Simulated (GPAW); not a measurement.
# A GW chain in GPAW: BeSe (honeycomb monolayer)

Aim: the G0W0 gap of BeSe (honeycomb monolayer) on LDA, step by step.

Method: LDA and many-body steps on it, plane waves, in GPAW 26.7.0.

**1. Starting point**

The cell holds 2 atoms: 1 Be and 1 Se. Cell: a = 3.376 Å, b = 3.376 Å, c = 11.400 Å, α = 90.0°, β = 90.0°, γ = 120.0°. Vacuum lies along c.

As a file:

```
Be Se
1.0
     3.37638    0.00000    0.00000
    -1.68819    2.92403    0.00000
     0.00000    0.00000   11.40000
Be Se
1 1
Direct
  0.33333 0.66667 0.48246
  0.66667 0.33333 0.51754
```

The start is a generated structure, not a measured one.

**2. Relaxation**

This step: GPAW 26.7.0; DFT, LDA, plane waves, PAW.

A relaxation at this level of theory: leftover forces would pass straight into the levels.

run.py reads:

```python
import json
import numpy as np
from gpaw.mpi import world
from ase import Atoms
from ase.constraints import FixSymmetry
from ase.filters import FrechetCellFilter
from ase.optimize import BFGS
from gpaw import GPAW, PW, FermiDirac

atoms = Atoms(['Be', 'Se'],
    cell=[[3.3763847079, 0.0000000000, 0.0000000000],
      [-1.6881923540, 2.9240349300, 0.0000000000],
      [0.0000000000, 0.0000000000, 11.4000000000]],
    scaled_positions=[[0.3333333333, 0.6666666667, 0.4824561404],
      [0.6666666667, 0.3333333333, 0.5175438596]],
    pbc=(True, True, False))
atoms.set_constraint(FixSymmetry(atoms))
atoms.calc = GPAW(mode=PW(700),
    xc='LDA',
    kpts={'size': (9, 9, 1), 'gamma': True},
    occupations=FermiDirac(0.02),
    convergence={'density': 1e-5},
    txt='relax.txt')
steps = []
opt = BFGS(FrechetCellFilter(atoms, mask=[1, 1, 0, 0, 0, 1]), logfile='bfgs.log')
opt.attach(lambda: steps.append([atoms.get_potential_energy(), atoms.cell[:], atoms.positions.copy(), atoms.get_forces()]))
converged = opt.run(fmax=0.03, steps=50)
res = {'converged': bool(converged), 'steps': steps, 'cell': atoms.cell[:], 'frac': atoms.get_scaled_positions()}

if world.rank == 0:
    with open('result.json', 'w') as f:
        json.dump(res, f, default=lambda x: x.tolist())
```

Command:

```
$ mpirun -n 8 gpaw python run.py
```

Numbers of over 12 decimals in the logs are rounded to 6 here.

Output:

```text
Step     Time          Energy          fmax
BFGS:    0        -8.975259        2.298431
BFGS:    1        -9.102612        1.585917
BFGS:    2        -9.234153        0.376850
[...]
BFGS:    8        -9.302845        0.043360
BFGS:    9        -9.303135        0.002935
```

Elapsed: 31 s, on 8 MPI ranks of AMD EPYC 7R43, shared host; peak memory 1.7 GiB; 3.8 min of CPU time.

The steps of the relaxation:

```csv
step,energy less that of the first step (eV),largest force (eV/Å)
1,0.0000,0.0947
2,-0.1274,0.0862
3,-0.2589,0.3768
4,-0.2668,0.3926
5,-0.2764,0.3692
6,-0.2908,0.2890
7,-0.3082,0.1713
8,-0.3230,0.0661
9,-0.3276,0.0165
10,-0.3279,0.0029
```

The atoms that moved most (Å):

```csv
atom,dx,dy,dz,length
Be1,0.000,0.000,0.198,0.198
Se2,0.000,0.000,-0.198,0.198
```

Final coordinates:

```xyz
2
Lattice="3.6178 0.0000 0.0000 -1.8089 3.1331 0.0000 0.0000 0.0000 11.4000" Properties=species:S:1:pos:R:3
Be    0.0000    2.0887    5.6977
Se    1.8089    1.0444    5.7023
```

**3. Ground state**

The ground-state density comes first.

run.py reads:

```python
import json
import numpy as np
from gpaw.mpi import world
from ase import Atoms
from gpaw import GPAW, PW, FermiDirac

atoms = Atoms(['Be', 'Se'],
    cell=[[3.6177886024, 0.0000000000, 0.0000000000],
      [-1.8088943012, 3.1330968352, 0.0000000000],
      [0.0000000000, 0.0000000000, 11.4000000000]],
    scaled_positions=[[0.3333333333, 0.6666666667, 0.4998008795],
      [0.6666666667, 0.3333333333, 0.5001988892]],
    pbc=(True, True, False))
calc = GPAW(mode=PW(600),
    xc='LDA',
    kpts={'size': (12, 12, 1), 'gamma': True},
    occupations=FermiDirac(0.001),
    nbands=-7,
    convergence={'density': 1e-6, 'bands': -3},
    maxiter=100,
    txt='gs.txt')
atoms.calc = calc
res = {'energy': atoms.get_potential_energy()}
kpts = calc.get_ibz_k_points()
res['kpts'] = kpts
res['eigenvalues'] = [calc.get_eigenvalues(kpt=k) for k in range(len(kpts))]
res['n_electrons'] = calc.get_number_of_electrons()
calc.write('gs.gpw')

if world.rank == 0:
    with open('result.json', 'w') as f:
        json.dump(res, f, default=lambda x: x.tolist())
```

Command:

```
$ mpirun -n 8 gpaw python run.py
```

Output:

```text
__  _  _
 | _ |_)|_||  |
 |__||  | ||/\| - 26.7.0

Input parameters:
  mode=PW(ecut=600.0),
  convergence={'density': 1e-06, 'bands': -3},
  kpts=MonkhorstPack(size=(12, 12, 1), gamma=True),
  maxiter=100,
  nbands=-7,
  occupations=Occupations(name='fermi-dirac', width=0.001, fixmagmom=False),
  xc=XC(name='LDA')
  [... matrices ...]
Diagonalizing LCAO Hamiltonian
Converting LCAO to pw mode

        Be Se

Atoms  # Å, Bohr magnetons
|   | symbol |         x |        y |        z |    initial magnetic moments |
| 0 |     Be | -0.000000 | 2.088731 | 5.697730 | ( 0.0000,  0.0000,  0.0000) |
| 1 |     Se |  1.808894 | 1.044366 | 5.702267 | ( 0.0000,  0.0000,  0.0000) |

Unit cell  # Å
| periodic |         x |        y |         z |   lengths |     angles |
|      yes |  3.617789 | 0.000000 |  0.000000 |  3.617789 |  90.000000 |
|      yes | -1.808894 | 3.133097 |  0.000000 |  3.617789 |  90.000000 |
|       no |  0.000000 | 0.000000 | 11.400000 | 11.400000 | 120.000000 |

Number of symmetries: 6
Symmetry operations  # r_c * U_cc + t_c -> r_c
|   | kind |            matrix            |
| 0 |  σ   |  1, 1, 0,  0,-1, 0,  0, 0, 1 |
| 1 |  E   |  1, 0, 0,  0, 1, 0,  0, 0, 1 |
| 2 |  C3  |  0, 1, 0, -1,-1, 0,  0, 0, 1 |
| 3 |  σ   |  0,-1, 0, -1, 0, 0,  0, 0, 1 |
| 4 |  σ   | -1, 0, 0,  1, 1, 0,  0, 0, 1 |
| 5 |  C3  | -1,-1, 0,  1, 0, 0,  0, 0, 1 |

BZ-sampling:
  Number of BZ points: 144
  Number of IBZ points: 19

  Monkhorst-Pack size: [12, 12, 1]
  Monkhorst-Pack shift: [0.041667, 0.041667, 0.0]

K-points  # in reciprocal-cell coordinates
|     |                                coordinates |     weight |
|   0 | ( -0.00000000,  -0.00000000,   0.00000000) | 0.00694444 |
|   1 | (  0.08333333,  -0.00000000,   0.00000000) | 0.04166667 |
|   2 | (  0.16666667,  -0.08333333,   0.00000000) | 0.04166667 |
|   3 | (  0.16666667,  -0.00000000,   0.00000000) | 0.04166667 |
|   4 | (  0.25000000,  -0.08333333,   0.00000000) | 0.08333333 |
|   5 | (  0.25000000,  -0.00000000,   0.00000000) | 0.04166667 |
|   6 | (  0.33333333,  -0.16666667,   0.00000000) | 0.04166667 |
|   7 | (  0.33333333,  -0.08333333,   0.00000000) | 0.08333333 |
|   8 | (  0.33333333,  -0.00000000,   0.00000000) | 0.04166667 |
|   9 | (  0.33333333,   0.33333333,   0.00000000) | 0.01388889 |
| ... |                                            |            |
|  18 | (  0.50000000,   0.50000000,   0.00000000) | 0.02083333 |

Plane wave coefficients: 4334
Cutoff: 600.0 eV

Spin-components: 1 (collinear spins)
Bands:           11
Projectors:      8
Spin-degeneracy: 2
Datatype:        complex128

  Storage: CPU
  Wave functions: 14_415_984 bytes (1_801_998 per core)
  Projectors: 24_900_336 bytes (3_112_542 per core)
  [... matrices ...]
Parallelization:
  kpt:    4
  domain: 2
  band:   1

Density:
  Valence electrons: 8.0
  Components: 1
  Grid points: [21 21 70]
  Charge: 0.0  # |e|

Potential:
  Grid points: [21 21 70]

species:
  Be:
    name:    Beryllium
    Z:       4.0
    valence: 2
    core:    2
    charge:  0.0  # [|e|]
    compensation charges:
      type: gauss
      rc: 0.25  # [Å]
      lmax: 2
    cutoffs:
      filter: 1.42  # [Å]
      core: 1.84  # [Å]
    projectors
    | kind |    occ | energy [eV] | rcut [Å] |
    |   2s |  2.000 |      -5.600 |    0.794 |
    |   2p |  0.000 |      -2.099 |    0.794 |
    |    s |        |      21.612 |    0.794 |

    Using partial waves for Be as LCAO basis

  Se:
    name:    Selenium
    Z:       34.0
    valence: 6
    core:    28
    charge:  0.0  # [|e|]
    compensation charges:
      type: gauss
      rc: 0.27  # [Å]
      lmax: 2
    cutoffs:
      filter: 1.77  # [Å]
      core: 2.67  # [Å]
    projectors
    | kind |    occ | energy [eV] | rcut [Å] |
    |   4s |  2.000 |     -17.472 |    0.847 |
    |   4p |  4.000 |      -6.656 |    1.005 |
    |    s |        |       9.739 |    0.847 |
    |    p |        |      20.555 |    1.005 |
    |    d |        |       0.000 |    0.847 |

    Using partial waves for Se as LCAO basis

Reference energy: -66410.362087  # eV

eigensolver:
  PPCG
  Converge bands: -3
  niter=2

density mixing:
  MSR1-Mixer
  Pratt-step length: 0.05
  Maximum mixing coefficient: 0.75
  Old densities: 10
  SVD Regularization: 0.005
  Good broyden scale: 1.0
  Trust region scale: 1.0
  Backstep threshold: 4.0
  History deletion threshold: 6.0
  Fourier metric: weight=20.0, sigma=0.015

occupation numbers:
  Fermi-Dirac:
    width: 0.0010  # eV

poisson solver:
  ecut: 4800.0  # eV

xc functional:
  name: None

Initialization done in: 1.432 s

convergence criteria:
- Maximum integral of absolute [dens]ity change: 1e-06 electrons / valence electron
- Maximum [total energy] change in last 3 cyles: 0.0005 eV / valence electron
- Maximum integral of absolute [eigenst]ate change: 4e-08 eV^2 / valence electron
maximum number of iterations: 100

SCF iterations
|iter     |     time |      energy | eigst |  dens |
|iter:   1|  |   -9.509646 | +1.14 |       |
|iter:   2|  |   -9.491293 | -0.07 | -0.90 |
|iter:   3|  |   -9.303622 | -0.27 | -0.93 |
|iter:   4|  |   -9.302044 | -0.96 | -1.52 |
|iter:   5|  |   -9.302132c| -1.85 | -1.95 |
|iter:   6|  |   -9.302148c| -3.15 | -2.48 |
|iter:   7|  |   -9.302152c| -4.09 | -3.33 |
|iter:   8|  |   -9.302152c| -5.07 | -3.76 |
|iter:   9|  |   -9.302152c| -5.84 | -4.40 |
|iter:  10|  |   -9.302153c| -6.53 | -5.04 |
|iter:  11|  |   -9.302153c| -7.19 | -5.35 |
|iter:  12|  |   -9.302153c| -7.60c| -5.81 |
|iter:  13|  |   -9.302153c| -7.90c| -6.24c|

Converged in 13 steps
SCF loop duration: 3.020 s (0.232 s/step)
Energy contributions relative to reference atoms: (reference = -66410.362087)
  [... matrices ...]
Energy contributions:
  Kinetic:          16.337852
  Coulomb:         -15.084177
  Zero:             -0.039038
  External:          0.000000
  Xc:              -10.516790
  Entropy:          -0.000000
  Spinorbit:         0.000000
  ----------------------------
  Free energy:      -9.302153
  Extrapolated:     -9.302153

dipole moment: (0.753270, -0.434893, -0.000788)  # |e|*Ang

Fermi level: -2.195
Eigenvalues  # (at kpt = [-0.000, -0.000, 0.000])
| band index |      eig [eV] | occ [0-2] |
|          0 |       -16.160 |     2.000 |
|          1 |        -5.720 |     2.000 |
|          2 |        -4.102 |     2.000 |
|          3 |        -4.102 |     2.000 |
|          4 |         0.717 |     0.000 |
|          5 |         2.415 |     0.000 |
|          6 |         2.565 |     0.000 |
|          7 |         2.565 |     0.000 |
|          8 |         2.933 |     0.000 |
|          9 |         4.024 |     0.000 |
|         10 |         5.323 |     0.000 |

Gap: 3.844 eV
Transition (v -> c):
  (s=0, k=9, n=3, [0.33, 0.33, 0.00]) -> (s=0, k=18, n=4, [0.50, 0.50, 0.00])
Direct/indirect transitions are different
Direct gap: 3.887 eV
Transition at: (s=0, k=9, n=3, [0.33, 0.33, 0.00])
vacuum-level: 2.751  # V
# Writing to gs.gpw (mode='')
  [... matrices ...]
```

The job ended after 7.1 s (8 MPI ranks; peak memory 1.3 GiB; 54 s of CPU time).

Numbers from this step:

```yaml
total_energy: -9.302 eV
gap: 3.844 eV
k_of_the_valence_top: 0.3333, 0.3333, 0
k_of_the_conduction_bottom: 0.5, 0.5, 0
least_direct_gap: 3.887 eV
```

The gap is indirect, with the least direct gap 0.04 eV higher.

**4. Empty states on the mesh, 12×12×1 mesh, 303 bands**

The sums over transitions need many empty states on a uniform mesh; this step solves for them.

run.py reads:

```python
import json
import numpy as np
from gpaw.mpi import world
from gpaw import GPAW

calc = GPAW('gs.gpw').fixed_density(kpts={'size': (12, 12, 1), 'gamma': True},
    nbands=353,
    convergence={'bands': 303},
    txt='nscf.txt')
calc.write('full.gpw', mode='all')
res = {}
kpts = calc.get_ibz_k_points()
res['kpts'] = kpts
res['eigenvalues'] = [calc.get_eigenvalues(kpt=k) for k in range(len(kpts))]
res['n_electrons'] = calc.get_number_of_electrons()

if world.rank == 0:
    with open('result.json', 'w') as f:
        json.dump(res, f, default=lambda x: x.tolist())
```

Command:

```
$ mpirun -n 8 gpaw python run.py
```

Output:

```text
Diagonalizing LCAO Hamiltonian
Converting LCAO to pw mode
convergence criteria:
- Maximum integral of absolute [eigenst]ate change: 4e-08 eV^2 / valence electron
maximum number of iterations: 100

SCF iterations
|iter     |     time |      energy | eigst |  dens |
|iter:   1|  |             | +5.26 |       |
|iter:   2|  |             | +4.09 |       |
|iter:   3|  |             | +2.99 |       |
[...]
|iter:  18|  |             | -7.02 |       |
|iter:  19|  |             | -7.35 |       |
|iter:  20|  |             | -7.56c|       |
SCF steps: 20
  __  _  _
 | _ |_)|_||  |
 |__||  | ||/\| - 26.7.0

Input parameters:
  mode=PW(ecut=600.0),
  convergence={'bands': 303},
  gpts=array([21, 21, 70]),
  kpts=MonkhorstPack(size=(12, 12, 1), gamma=True),
  maxiter=100,
  nbands=353,
  occupations=Occupations(name='fermi-dirac', width=0.001, fixmagmom=False),
  parallel={},
  xc=XC(name='LDA')
# Writing to full.gpw (mode='all')
  [... matrices ...]

timing:  # [seconds]
  Total: 0.455  # ━━━━━━━━━━━━━━━━━━━━━━━━━━━━━━━━━━━━━━━━━━━━━━━━━━━━━━━━━━━
```

Elapsed: 2.5 min, on 8 MPI ranks; peak memory 2.2 GiB; 20 min of CPU time.

This step gave:

* gap: 3.844 eV
* k of the valence top: 0.3333, 0.3333, 0
* k of the conduction bottom: 0.5, 0.5, 0
* least direct gap: 3.887 eV
* k points computed: 19
* lowest point of the top converged band, above the valence top: 101.0836 eV

On this mesh the gap is 3.844 eV.

(Part 1 of 2 ends here.)

[Paths, hosts, dates, memory and timing lines, banners, echoed tables and standing remarks are left out of the program output.]

[Logs are printed without paths, hosts, clocks, repeated set-up lines and the standing remarks that a program may print on its own settings, such as how far it seeks lower states.]

[Runs of the session that timed out or met a known fault of the program may be left out.]

[Hosts, paths, dates, database ids (printed as entryN), source tags and the programs' standing remarks are cut or masked in the printed files.]
